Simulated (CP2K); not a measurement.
# Near-edge X-ray absorption of malononitrile by TDDFT, part 2 of 3

Aim: the absorption lines of gas-phase malononitrile (C K and N K edges), atom by atom, and how they depend on functional, basis and the core-level correction.

CP2K 2026.2; core excitations of malononitrile by linear-response TDDFT with core-valence separation.

So far. Step 2 (Geometry): The optimisation converged. Bond lengths (Å): N1–C2 1.162, C2–C3 1.465, C3–C4 1.465, C4–N5 1.162, C–H 1.101. Step 4 (GW2X correction, C K edge): Against PBEh(45%) in aug-cc-pVDZ, the leading lines move by +6.64 eV (C2, to 289.22) and +6.35 eV (C3, to 292.09).

### Step 5. N K edge, PBEh(45%), aug-cc-pVDZ

Level of this step: core excitations by linear-response TDDFT with core-valence separation, all-electron GAPW, PBEh(45%) (CP2K).

One atom of each bonding pattern is excited: N1 (bonded to C), counted 2 times.

Input file run.inp:

```
&GLOBAL
  PROJECT mol
  RUN_TYPE ENERGY
  PRINT_LEVEL LOW
&END GLOBAL
&FORCE_EVAL
  &DFT
    BASIS_SET_FILE_NAME EMSL_BASIS_SETS
    POTENTIAL_FILE_NAME POTENTIAL
    AUTO_BASIS RI_XAS MEDIUM
    CHARGE 0
    &MGRID
      CUTOFF 300
      REL_CUTOFF 50
      NGRIDS 5
    &END MGRID
    &QS
      METHOD GAPW
    &END QS
    &POISSON
      PERIODIC NONE
      PSOLVER WAVELET
    &END POISSON
    &SCF
      SCF_GUESS RESTART
      EPS_SCF 1.0E-07
      MAX_SCF 60
    &END SCF
    &XC
      &XC_FUNCTIONAL
        &HYB_GGA_XC_PBEH
          _BETA 0.45
        &END HYB_GGA_XC_PBEH
      &END XC_FUNCTIONAL
      &HF
        FRACTION 0.45
        &MEMORY
          MAX_MEMORY 3000
        &END MEMORY
      &END HF
    &END XC
    &XAS_TDP
      &DONOR_STATES
        DEFINE_EXCITED BY_INDEX
        ATOM_LIST 1
        STATE_TYPES 1s
        N_SEARCH 5
        LOCALIZE
      &END DONOR_STATES
      TAMM_DANCOFF T
      N_EXCITED 30
      GRID N 150 200
      &KERNEL
        RI_REGION 3
        &XC_FUNCTIONAL
          &HYB_GGA_XC_PBEH
            _BETA 0.45
          &END HYB_GGA_XC_PBEH
        &END XC_FUNCTIONAL
        &EXACT_EXCHANGE
          FRACTION 0.45
        &END EXACT_EXCHANGE
      &END KERNEL
    &END XAS_TDP
    &LOCALIZE
    &END LOCALIZE
  &END DFT
  &SUBSYS
    &CELL
      ABC 13 13 13
      PERIODIC NONE
    &END CELL
    &TOPOLOGY
      &CENTER_COORDINATES
      &END CENTER_COORDINATES
    &END TOPOLOGY
    &COORD
      N    -2.185467    0.994303   -0.018480
      C    -1.215252    0.355273   -0.012393
      C    -0.000091   -0.462041    0.007283
      C     1.216769    0.353329   -0.005124
      N     2.186780    0.992751   -0.016070
      H    -0.006831   -1.096580    0.907398
      H     0.004093   -1.137035   -0.862613
    &END COORD
    &KIND N
      BASIS_SET aug-cc-pVDZ
      POTENTIAL ALL
    &END KIND
    &KIND C
      BASIS_SET aug-cc-pVDZ
      POTENTIAL ALL
    &END KIND
    &KIND H
      BASIS_SET aug-cc-pVDZ
      POTENTIAL ALL
    &END KIND
  &END SUBSYS
&END FORCE_EVAL
```

Run with:

```sh
$ OMP_NUM_THREADS=2 cp2k.psmp -i run.inp -o run.out
```

Numbers of over 12 decimals in the logs are rounded to 6 here.

Output:

```text
 [... SCF ...]
 Total energy:                                              -224.744109
 [...]
  # Start of calculations for donor state of type 1s for atom   1 of kind N
    The following localized MO(s) have been associated with the donor state(s)
    based on the overlap with the components of a minimal STO basis:
                                             Spin   MO index     overlap(sum)
                                                1          2          0.99361
    The next best overlap for spin 1 is 0.00000 for MO with index    1
    Mulliken population analysis retricted to the associated MO(s) yields:
                                                  Spin  MO index     charge
                                                     1         2      0.994
    Calculations done:
    First singlet XAS excitation energy (eV):                395.625018
  !===========================================================================!
  !     End of TDDFPT driven X-rays absorption spectroscopy calculations      !
  !===========================================================================!
 ENERGY| Total FORCE_EVAL ( QS ) energy [hartree]           -224.744109
```

Wall time 11 s (2 threads of Arm Neoverse V1, shared host); peak memory 1.4 GiB; 18 s of CPU time.

133 basis functions. The leading line of an atom is its first one with 35 % of the strongest within 2.5 eV of its lowest line over the strength cut. The first lines with a strength over 0.0015, states within 0.01 eV together:

| atom | energy (eV) | states | strength, one atom |
| --- | --- | --- | --- |
| N1 (bonded to C), 2 alike | 395.62 | 1 | 0.0557 |
|  | 395.81 | 1 | 0.0554 |
|  | 400.35 | 2 | 0.0043 |
|  | 400.74 | 1 | 0.0016 |
|  | 401.81 | 1 | 0.0043 |
|  | 401.94 | 1 | 0.0031 |
|  | 404.19 | 1 | 0.0022 |

On this uncorrected scale the thresholds (GW2X ionisation energy less its shift, from the run below) lie at N1 401.6 eV; lines above them are discretised continuum.

Broadened with Gaussians of full width 0.5 eV, alike atoms added (oscillator strength per eV; rows of zeros left out):

| E (eV) | sum |
| --- | --- |
| 395.00 | 0.003 |
| 395.25 | 0.051 |
| 395.50 | 0.247 |
| 395.75 | 0.374 |
| 396.00 | 0.185 |
| 396.25 | 0.028 |
| 396.50 | 0.001 |
| 399.00 | 0.002 |
| 399.25 | 0.005 |
| 399.50 | 0.002 |
| 399.75 | 0.001 |
| 400.00 | 0.004 |
| 400.25 | 0.015 |
| 400.50 | 0.016 |
| 400.75 | 0.010 |
| 401.00 | 0.005 |
| 401.25 | 0.002 |
| 401.50 | 0.007 |
| 401.75 | 0.025 |
| 402.00 | 0.027 |
| 402.25 | 0.014 |
| 402.50 | 0.008 |
| 402.75 | 0.003 |
| 403.00 | 0.001 |
| 403.25 | 0.004 |
| 403.50 | 0.008 |
| 403.75 | 0.009 |
| 404.00 | 0.012 |
| 404.25 | 0.029 |
| 404.50 | 0.037 |
| 404.75 | 0.024 |
| 405.00 | 0.023 |
| 405.25 | 0.013 |
| 405.50 | 0.004 |
| 405.75 | 0.011 |
| 406.00 | 0.016 |
| 406.25 | 0.006 |
| 406.50 | 0.007 |
| 406.75 | 0.025 |
| 407.00 | 0.026 |
| 407.25 | 0.010 |
| 407.50 | 0.010 |

### Step 6. GW2X correction, N K edge

Changed: GW2X switched on. The orbitals of the earlier run with this functional and basis are copied in, so most of the SCF is skipped.

Changes to run.inp since step 5:

```diff
@@ -63,2 +63,4 @@
       &END KERNEL
+      &GW2X
+      &END GW2X
     &END XAS_TDP
```

Output:

```text
 [... SCF ...]
 Total energy:                                              -224.744109
 [...]
  # Start of calculations for donor state of type 1s for atom   1 of kind N
    The following localized MO(s) have been associated with the donor state(s)
    based on the overlap with the components of a minimal STO basis:
                                             Spin   MO index     overlap(sum)
                                                1          2          0.99361
[...]
4                        0.000044
      Final GW2X shift for this donor MO (eV):   5.613751
    Calculations done:
    First singlet XAS excitation energy (eV):                401.238770
    Ionization potentials for XPS (GW2X):                    407.178688
  !===========================================================================!
  !     End of TDDFPT driven X-rays absorption spectroscopy calculations      !
  !===========================================================================!
 ENERGY| Total FORCE_EVAL ( QS ) energy [hartree]           -223.656210
```

Wall time 12 s (2 threads); peak memory 1.4 GiB; 19 s of CPU time.

The closing ENERGY line (-223.656 Ha) differs from the SCF total energy (-224.744 Ha); it is printed after the GW2X step and isn't used here.

Against PBEh(45%) in aug-cc-pVDZ, the leading line moves by +5.62 eV, to 401.24 eV.

| atom | GW2X shift (eV) | core ionisation energy (eV) | leading line (eV) | term value (eV) |
| --- | --- | --- | --- | --- |
| N1 | 5.61 | 407.18 | 401.24 | 5.94 |

### Step 7. Another functional, C K edge

Changed: functional from PBEh(45%) to BHandHLYP.

Input file run.inp:

```
&GLOBAL
  PROJECT mol
  RUN_TYPE ENERGY
  PRINT_LEVEL LOW
&END GLOBAL
&FORCE_EVAL
  &DFT
    BASIS_SET_FILE_NAME EMSL_BASIS_SETS
    POTENTIAL_FILE_NAME POTENTIAL
    AUTO_BASIS RI_XAS MEDIUM
    CHARGE 0
    &MGRID
      CUTOFF 300
      REL_CUTOFF 50
      NGRIDS 5
    &END MGRID
    &QS
      METHOD GAPW
    &END QS
    &POISSON
      PERIODIC NONE
      PSOLVER WAVELET
    &END POISSON
    &SCF
      SCF_GUESS ATOMIC
      EPS_SCF 1.0E-07
      MAX_SCF 60
    &END SCF
    &XC
      &XC_FUNCTIONAL
        &HYB_GGA_XC_BHANDHLYP
        &END HYB_GGA_XC_BHANDHLYP
      &END XC_FUNCTIONAL
      &HF
        FRACTION 0.5
        &MEMORY
          MAX_MEMORY 3000
        &END MEMORY
      &END HF
    &END XC
    &XAS_TDP
      &DONOR_STATES
        DEFINE_EXCITED BY_INDEX
        ATOM_LIST 2 3
        STATE_TYPES 1s 1s
        N_SEARCH 5
        LOCALIZE
      &END DONOR_STATES
      TAMM_DANCOFF T
      N_EXCITED 30
      GRID C 150 200
      &KERNEL
        RI_REGION 3
        &XC_FUNCTIONAL
          &HYB_GGA_XC_BHANDHLYP
          &END HYB_GGA_XC_BHANDHLYP
        &END XC_FUNCTIONAL
        &EXACT_EXCHANGE
          FRACTION 0.5
        &END EXACT_EXCHANGE
      &END KERNEL
    &END XAS_TDP
    &LOCALIZE
    &END LOCALIZE
  &END DFT
  &SUBSYS
    &CELL
      ABC 13 13 13
      PERIODIC NONE
    &END CELL
    &TOPOLOGY
      &CENTER_COORDINATES
      &END CENTER_COORDINATES
    &END TOPOLOGY
    &COORD
      N    -2.185467    0.994303   -0.018480
      C    -1.215252    0.355273   -0.012393
      C    -0.000091   -0.462041    0.007283
      C     1.216769    0.353329   -0.005124
      N     2.186780    0.992751   -0.016070
      H    -0.006831   -1.096580    0.907398
      H     0.004093   -1.137035   -0.862613
    &END COORD
    &KIND N
      BASIS_SET aug-cc-pVDZ
      POTENTIAL ALL
    &END KIND
    &KIND C
      BASIS_SET aug-cc-pVDZ
      POTENTIAL ALL
    &END KIND
    &KIND H
      BASIS_SET aug-cc-pVDZ
      POTENTIAL ALL
    &END KIND
  &END SUBSYS
&END FORCE_EVAL
```

Output:

```text
 [... SCF ...]
 Total energy:                                              -224.870248
 [...]
  # Start of calculations for donor state of type 1s for atom   2 of kind C
    The following localized MO(s) have been associated with the donor state(s)
    based on the overlap with the components of a minimal STO basis:
                                             Spin   MO index     overlap(sum)
                                                1          5          0.99562
[...]
Mulliken population analysis retricted to the associated MO(s) yields:
                                                  Spin  MO index     charge
                                                     1         3      0.991
    Calculations done:
    First singlet XAS excitation energy (eV):                287.918459
  !===========================================================================!
  !     End of TDDFPT driven X-rays absorption spectroscopy calculations      !
  !===========================================================================!
 ENERGY| Total FORCE_EVAL ( QS ) energy [hartree]           -224.870248
```

It took 42 s on 2 threads; peak memory 1.4 GiB; 73 s of CPU time.

Against PBEh(45%) in aug-cc-pVDZ, the leading line moves by +2.04 eV, to 284.62 eV; the strength of C2's goes from 0.0529 to 0.0563. For C3 the rule picks another line of the list in the two runs, so no shift is given. The next line of C2 over the strength cut lies 0.47 eV higher, against 0.11.

### Step 8. Another functional, N K edge

Changed: functional from PBEh(45%) to PBEh(60%).

Changes to run.inp since step 5:

```diff
@@ -24,3 +24,3 @@
     &SCF
-      SCF_GUESS RESTART
+      SCF_GUESS ATOMIC
       EPS_SCF 1.0E-07
@@ -31,3 +31,3 @@
         &HYB_GGA_XC_PBEH
-          _BETA 0.45
+          _BETA 0.60
         &END HYB_GGA_XC_PBEH
@@ -35,3 +35,3 @@
       &HF
-        FRACTION 0.45
+        FRACTION 0.6
         &MEMORY
@@ -56,3 +56,3 @@
           &HYB_GGA_XC_PBEH
-            _BETA 0.45
+            _BETA 0.60
           &END HYB_GGA_XC_PBEH
@@ -60,3 +60,3 @@
         &EXACT_EXCHANGE
-          FRACTION 0.45
+          FRACTION 0.6
         &END EXACT_EXCHANGE
```

Output:

```text
 [... SCF ...]
 Total energy:                                              -224.750685
 [...]
  # Start of calculations for donor state of type 1s for atom   1 of kind N
    The following localized MO(s) have been associated with the donor state(s)
    based on the overlap with the components of a minimal STO basis:
                                             Spin   MO index     overlap(sum)
                                                1          2          0.99464
    The next best overlap for spin 1 is 0.00000 for MO with index    1
    Mulliken population analysis retricted to the associated MO(s) yields:
                                                  Spin  MO index     charge
                                                     1         2      0.995
    Calculations done:
    First singlet XAS excitation energy (eV):                400.282123
  !===========================================================================!
  !     End of TDDFPT driven X-rays absorption spectroscopy calculations      !
  !===========================================================================!
 ENERGY| Total FORCE_EVAL ( QS ) energy [hartree]           -224.750685
```

The job ended after 39 s (2 threads; peak memory 1.4 GiB; 68 s of CPU time).

Against PBEh(45%) in aug-cc-pVDZ, the leading line moves by +4.66 eV, to 400.28 eV; the strength of N1's goes from 0.0557 to 0.0629.

### Step 9. GW2X on another functional, C K edge

Changed: functional from PBEh(45%) to BHandHLYP and GW2X switched on. The orbitals of the earlier run with this functional and basis are copied in, so most of the SCF is skipped.

Input file run.inp:

```
&GLOBAL
  PROJECT mol
  RUN_TYPE ENERGY
  PRINT_LEVEL LOW
&END GLOBAL
&FORCE_EVAL
  &DFT
    BASIS_SET_FILE_NAME EMSL_BASIS_SETS
    POTENTIAL_FILE_NAME POTENTIAL
    AUTO_BASIS RI_XAS MEDIUM
    CHARGE 0
    &MGRID
      CUTOFF 300
      REL_CUTOFF 50
      NGRIDS 5
    &END MGRID
    &QS
      METHOD GAPW
    &END QS
    &POISSON
      PERIODIC NONE
      PSOLVER WAVELET
    &END POISSON
    &SCF
      SCF_GUESS RESTART
      EPS_SCF 1.0E-07
      MAX_SCF 60
    &END SCF
    &XC
      &XC_FUNCTIONAL
        &HYB_GGA_XC_BHANDHLYP
        &END HYB_GGA_XC_BHANDHLYP
      &END XC_FUNCTIONAL
      &HF
        FRACTION 0.5
        &MEMORY
          MAX_MEMORY 3000
        &END MEMORY
      &END HF
    &END XC
    &XAS_TDP
      &DONOR_STATES
        DEFINE_EXCITED BY_INDEX
        ATOM_LIST 2 3
        STATE_TYPES 1s 1s
        N_SEARCH 5
        LOCALIZE
      &END DONOR_STATES
      TAMM_DANCOFF T
      N_EXCITED 30
      GRID C 150 200
      &KERNEL
        RI_REGION 3
        &XC_FUNCTIONAL
          &HYB_GGA_XC_BHANDHLYP
          &END HYB_GGA_XC_BHANDHLYP
        &END XC_FUNCTIONAL
        &EXACT_EXCHANGE
          FRACTION 0.5
        &END EXACT_EXCHANGE
      &END KERNEL
      &GW2X
      &END GW2X
    &END XAS_TDP
    &LOCALIZE
    &END LOCALIZE
  &END DFT
  &SUBSYS
    &CELL
      ABC 13 13 13
      PERIODIC NONE
    &END CELL
    &TOPOLOGY
      &CENTER_COORDINATES
      &END CENTER_COORDINATES
    &END TOPOLOGY
    &COORD
      N    -2.185467    0.994303   -0.018480
      C    -1.215252    0.355273   -0.012393
      C    -0.000091   -0.462041    0.007283
      C     1.216769    0.353329   -0.005124
      N     2.186780    0.992751   -0.016070
      H    -0.006831   -1.096580    0.907398
      H     0.004093   -1.137035   -0.862613
    &END COORD
    &KIND N
      BASIS_SET aug-cc-pVDZ
      POTENTIAL ALL
    &END KIND
    &KIND C
      BASIS_SET aug-cc-pVDZ
      POTENTIAL ALL
    &END KIND
    &KIND H
      BASIS_SET aug-cc-pVDZ
      POTENTIAL ALL
    &END KIND
  &END SUBSYS
&END FORCE_EVAL
```

Output:

```text
 [... SCF ...]
 Total energy:                                              -224.870248
 [...]
  # Start of calculations for donor state of type 1s for atom   2 of kind C
    The following localized MO(s) have been associated with the donor state(s)
    based on the overlap with the components of a minimal STO basis:
                                             Spin   MO index     overlap(sum)
                                                1          5          0.99562
[...]
3                        0.008562
      Final GW2X shift for this donor MO (eV):   3.914108
    Calculations done:
    First singlet XAS excitation energy (eV):                291.832566
    Ionization potentials for XPS (GW2X):                    295.741914
  !===========================================================================!
  !     End of TDDFPT driven X-rays absorption spectroscopy calculations      !
  !===========================================================================!
 ENERGY| Total FORCE_EVAL ( QS ) energy [hartree]           -223.656404
```

Wall time 16 s (2 threads); peak memory 1.4 GiB.

The closing ENERGY line (-223.656 Ha) differs from the SCF total energy (-224.870 Ha); it is printed after the GW2X step and isn't used here.

Against PBEh(45%) in aug-cc-pVDZ, the leading line moves by +6.24 eV, to 288.82 eV. For C3 the rule picks another line of the list in the two runs, so no shift is given. The next line of C2 over the strength cut lies 0.47 eV higher, against 0.11.

| atom | GW2X shift (eV) | core ionisation energy (eV) | leading line (eV) | term value (eV) |
| --- | --- | --- | --- | --- |
| C2 | 4.21 | 294.86 | 288.82 | 6.04 |
| C3 | 3.91 | 295.74 | 291.83 | 3.91 |

(Continued in part 3 of 3.)

[Banner, clock and machine lines of the logs are left out without a mark of their own.]

[Logs are printed without paths, hosts, clocks, repeated set-up lines and the standing remarks that a program may print on its own settings, such as how far it seeks lower states.]

[Hosts, paths, dates, database ids (printed as entryN), source tags and the programs' standing remarks are cut or masked in the printed files.]
